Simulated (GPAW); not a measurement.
## VSi2P4 monolayer: dipole along the normal against field, fitted and tested on a withheld row

System: VSi2P4 monolayer, 4 P, 2 Si and 1 V in the cell. Cell as run: a = 3.484, b = 3.484, c = 23.328 Å, angles 90.0, 90.0, 120.0°, 7 atoms. From the study “VSi2P4 monolayer in an electric field”.

Method: GPAW, PAW setups; layer in a repeated cell with vacuum, relaxation of atoms and in-plane cell; induced dipole against applied field (GPAW 26.7.0). Settings shared by all rows: cutoff 400 eV. One magnetic start was tried; another order may lie lower. The layer's cell and atoms come from the relaxation; spin-orbit coupling and temperature are left out.

Results; the value marked ? is withheld:

| field (V/Å) | dipole along the normal (e·Å) |
| --- | --- |
| -0.2 | -0.1311 |
| -0.1 | -0.0655 |
| -0.05 | -0.0328 |
| 0 | 0.0001 |
| 0.05 | 0.0328 |
| 0.1 | 0.0655 |
| 0.2 | 0.1311 |
| 0.3 | ? |

Fit the rows given and predict the dipole along the normal at field = 0.3 V/Å.

**Law.** In a weak field the induced dipole is proportional to the field, so the points should lie on a straight line whose intercept is the permanent dipole. In symbols, p = c0 + c1 F, with dipole along the normal in e·Å.

**Fit.** Least squares on 7 rows: the means are -3.9651e-18 for F and 1.4286e-5 for the value; the sums about the means are Sxx = 0.105 and Sxy = 0.06882. So c1 = Sxy/Sxx = 0.655429 and c0 = 1.4286e-5 − c1 × (-3.9651e-18) = 1.4286e-5.

| field (V/Å) | computed | fit | computed − fit |
| --- | --- | --- | --- |
| -0.2 | -0.1311 | -0.13107 | -0.00003 |
| -0.1 | -0.0655 | -0.06553 | 0.00003 |
| -0.05 | -0.0328 | -0.03276 | -0.00004 |
| 0 | 0.0001 | 0.00001 | 0.00009 |
| 0.05 | 0.0328 | 0.03279 | 0.00001 |
| 0.1 | 0.0655 | 0.06556 | -0.00006 |
| 0.2 | 0.1311 | 0.13110 | 0.00000 |

The slope, 0.655 e Å²/V, is the response of the cell; times 14.40 eV Å it is a polarisability volume α of 9.44 Å³. Over the cell's area of 10.51 Å², 4πα/A = 11.3 Å, which in a slab model is d (1 − 1/ε).

**Prediction.** At field = 0.3 V/Å the law predicts 0.19664 e·Å. The computed value is 0.1967 e·Å, within one unit of its last digit of the prediction. The row lies beyond the fitted rows, so this is an extrapolation. The miss is of the size of the rounding of the printed values.

Wall times in the study that this comes from, which may hold more runs than are used here (GPAW, whole script, PBE, spin-polarised, VSi2P4, 7 atoms, k-mesh 9×9, cutoff 400 eV): 8 runs, 1.8 to 6.1 min each, on 1 thread of Intel Xeon Platinum 8581C at 2.10GHz (Emerald Rapids), shared host.

[Hosts, paths, dates, database ids (printed as entryN), source tags and the programs' standing remarks are cut or masked in the printed files.]
